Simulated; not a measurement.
# SiPb (model cell, started as rocksalt type): phonon inputs changed, part 2 of 2

Wanted: the effect of changed and faulty phonon settings on SiPb (model cell, started as rocksalt type).

DFT LDA, scalar-relativistic, plane waves, PAW.

So far, highest frequency on the path or at a solved wavevector (cm⁻¹): step 3 (response at finite wavevector) 219.

The structure was built from a prototype and need not be the compound's stable phase.

### Step 4. Test: a path without a q mesh

The change under test: a path without a q mesh. Against the base run the input also has a cap on SCF iterations.

Contents of input.yaml:

```yaml
crystal:
  lattice:
    - [0.0, 2.8590582707, 2.8590582707]
    - [2.8590582707, 0.0, 2.8590582707]
    - [2.8590582707, 2.8590582707, 0.0]
  atoms:
    - { symbol: Pb, position: [0.0, 0.0, 0.0] }
    - { symbol: Si, position: [0.5, 0.5, 0.5] }
kpoints:
  mp_grid: { grid: [12, 12, 12] }
hamiltonian:
  xc: lda
scf:
  occupations: { method: methfessel_paxton, width: 0.15 }
  max_iter: 70
output:
  eigenvalues: true
phonons:
  method: dfpt
  qpath: { path: [[0, 0, 0], [0.5, 0, 0]], npoints: 10 }
```

Started as:

```sh
dft run input.yaml --threads 4 --pin off --max-ram 7168MiB --backend cpu --events-out ev --progress --plain --runs-dir out
```

Numbers of over 12 decimals in the logs are rounded to 6 here.

What it wrote:

```text
Error: invalid value for `phonons.qpath`: set with method: dfpt but no qmesh — the dispersion is interpolated from the force constants that qmesh's solves give; without qmesh the run has at most the zone centre's force constants, and it interpolates nothing from them; set qmesh ([4, 4, 4], say), the mesh of wave vectors that is solved, alongside qpath
```

Elapsed: 0.02 s, on 4 threads of Arm Neoverse N1, shared host; peak memory 0.15 GiB.

The program refused the input before any cycle.

The program's message: “Error: invalid value for `phonons.qpath`: set with method: dfpt but no qmesh — the dispersion is interpolated from the force constants that qmesh's solves give; without qmesh the run has at most the z …”

The fault put into the input: a path without a q mesh.

### Step 5. Test: SCF threshold 1e-07 eV

The change under test: SCF threshold 1e-07 eV. Left out, the threshold of a response run is 1e-10 eV or tighter, since second derivatives need a tighter ground state than energies do; the typed value is looser. Against the base run the input also has a 2×2×2 q mesh.

input.yaml, the sections that differ from step 4:

```yaml
scf:
  occupations: { method: methfessel_paxton, width: 0.15 }
  convergence: { dr2_threshold: 1.0e-07 }
phonons:
  method: dfpt
  qmesh: [2, 2, 2]
  temperatures: { t_max: 1000, t_step: 50 }
  qpath:
    path:
      - [[0.0, 0.0, 0.0], [0.5, 0.0, 0.5], [0.625, 0.25, 0.625]]
      - [[0.375, 0.375, 0.75], [0.0, 0.0, 0.0], [0.5, 0.5, 0.5], [0.5, 0.25, 0.75], [0.5, 0.0, 0.5]]
    npoints: 10
# crystal, kpoints, hamiltonian, output: as in step 4
```

What it wrote:

```text
Engine: dft, aarch64-unknown-linux-gnu
Pseudopotentials: kind: paw
Pseudopotential: Pb, paw, valence charge 14, recommended cutoff 420 eV (normal), Pb.paw
Pseudopotential: Si, paw, valence charge 4, recommended cutoff 420 eV (normal), Si.paw
Functional definition: SPW92
  exchange = slater_x
  correlation = pw_c
Crystal: 2 atoms, lattice volume = 46.741 Å³
Basis set: ecut = 420 eV, 941 PW (Γ), exchange–correlation on 60×60×60 points (8 copies of the dense FFT grid, shifted against one another)
Bands: 13, of which v1, the nominal top of the filled ones, is band 9 counted from 1 (8 counted from 0)
Symmetry: 48 space group operations
k-points: 72 of 1728
Non-local potential: Pb, projectors of the file, l = 0: 2, l = 1: 2, l = 2: 2, l = 3: 2
Non-local potential: Si, projectors of the file, l = 0: 2, l = 1: 2, l = 2: 2
PAW form: soft (Blöchl's): semilocal exchange-correlation on the pseudo side does not see the compensation charge
PAW frozen core: Pb, regenerated for the run's functional, and the local potential with it (the file was generated under x = pbe(κ = 0.804, μ = 0.219515), c = pbe(β = 0.066725))
PAW frozen core: Si, regenerated for the run's functional, and the local potential with it (the file was generated under x = pbe(κ = 0.804, μ = 0.219515), c = pbe(β = 0.066725))
PAW one-centre angular grid: Pb, 590 points (default); XC on 64 Gauss nodes
PAW one-centre angular grid: Si, 110 points (default); XC on 64 Gauss nodes
Initial density: superposition of atomic densities (neutral atoms: chi_scale 0, normalization atom), corrected by the library's trained network
Initial wavefunctions: pseudopotential atomic-orbital guess
Functional: x = slater, c = lda
SCF iter   1: F=—  HF=-12210.036122 eV  |F-HF|=—  |Δ(HF+E_count)|=         —  Δρ=4.71e-3  dr2=5.34e-3  ethr=1.77e-3  ⟨swp⟩=5.8  Hψ=5890  notcnv=0
preconditioner: auto → Kerker (q_TF=auto, 2.327 Å⁻¹)  [metal: Δε(μ)=0.115 eV  Ē_g=15.467 eV  σ=0.150 eV  W_gap=0.49  n_scr=14 (ndim 8)  ℏωp=23.0 eV  f_vac=0.000  D(μ)=1.04/eV (n_scr^D=8)]
SCF iter   2: F=—  HF=-12210.034389 eV  |F-HF|=—  |Δ(HF+E_count)|=   1.73e-3  S|Δr|=    0.00e0  Δρ=2.84e-3  dr2=2.02e-3  ethr=2.97e-5  ⟨swp⟩=1.6  Hψ=1616  notcnv=0
SCF iter   3: F=—  HF=-12210.033913 eV  |F-HF|=—  |Δ(HF+E_count)|=   4.76e-4  S|Δr|=    0.00e0  Δρ=6.53e-4  dr2=1.51e-4  ethr=1.12e-5  ⟨swp⟩=2.0  Hψ=1290  notcnv=0
SCF iter   4: F=—  HF=-12210.033877 eV  |F-HF|=—  |Δ(HF+E_count)|=   3.53e-5  S|Δr|=    0.00e0  Δρ=1.58e-4  dr2=1.05e-5  ethr=8.38e-7  ⟨swp⟩=2.0  Hψ=1415  notcnv=0
SCF iter   5: F=—  HF=-12210.033880 eV  |F-HF|=—  |Δ(HF+E_count)|=   2.94e-6  S|Δr|=    0.00e0  Δρ=3.23e-5  dr2=5.10e-7  ethr=5.85e-8  ⟨swp⟩=2.3  Hψ=1273  notcnv=0
SCF iter   6: F=-12210.033880 eV  HF=-12210.033880 eV  |F-HF|=4.16e-9  |Δ(HF+E_count)|=   2.97e-8  S|Δr|=    0.00e0  Δρ=7.81e-6  dr2=2.41e-8  ethr=5.56e-10  ⟨swp⟩=11.1  Hψ=7355  notcnv=0
SCF 1 converged in 6 iterations: F = -12210.033880 eV  dr2 = 2.41e-8
[...]
eigensolver tolerance schedule: the retry pair's looser diagonalisation over-reported the residual by 2924.61 of it (diagonalisation noise at 0.68 of the residual, at the tolerance the schedule requests for it); recorded, not acted on — ethr = c·dr2/N_el stays at c = 1.0e-1
[...]
SCF 2 converged in 2 iterations: F = -12210.033880 eV  dr2 = 7.94e-9
phonons: the bands overlap, so this run is a metal and interpolates without the dipole-dipole term. If the crystal is really an insulator or semiconductor, its LO-TO splitting is missing
NSCF: frozen V_eff on 72 k-points
NSCF: frozen V_eff on 163 k-points
DFPT response loops at q = (0, 0, 0) (fractional): preconditioner auto → Kerker (q_TF=auto, 2.327 Å⁻¹) (partly filled bands, converged f_vac=0.000); β = 1.00, the filter's whole step (`scf.mixing.beta` (0.50) is not read by the response loops under this deck's `scf.mixing.preconditioner`; to damp them name `kerker` or `kerker_dos`, under which they read `scf.mixing.beta`, and type it under 1.00, their step now; both keys bind the ground state too); Broyden in place of MSR1
NSCF: frozen V_eff on 952 k-points
DFPT response loops at q = (0, 0, -0.5) (fractional): mixed as the last ones told, above
NSCF: frozen V_eff on 560 k-points
DFPT response loops at q = (0, -0.5, -0.5) (fractional): mixed as the last ones told, above
```

Run time: 78 s. Hardware: 4 threads; peak memory 0.96 GiB.

The run was cut off at the time limit after its SCF cycle had converged; no result of it is taken.

The program's message: “Warning: RAYON”

### Step 6. Summary of results

```yaml
highest_optical_mode_at_the_zone_centre_no_lo_to_term_base: 195 cm⁻¹
lowest_optical_zone_centre_mode_base: 195 cm⁻¹
```

What this shows: With a path without a q mesh the run was refused at the start: a path without a q mesh. With SCF threshold 1e-07 eV the run was stopped at its time limit after 78 s, which says nothing on the setting. With no gap, or one that is small against the smearing, the frequencies hang on the k mesh and the smearing, most of all near Kohn anomalies. Spin-orbit coupling is left out, which can matter for the heavy elements here. The starting cell was built on a prototype and not taken from a measurement, so the phase need not exist. These are harmonic frequencies at zero temperature: anharmonic shifts, linewidths and thermal expansion are left out.

[Logs are printed without paths, hosts, clocks, repeated set-up lines and the standing remarks that a program may print on its own settings, such as how far it seeks lower states.]

[Hosts, paths, dates, database ids (printed as entryN), source tags and the programs' standing remarks are cut or masked in the printed files.]
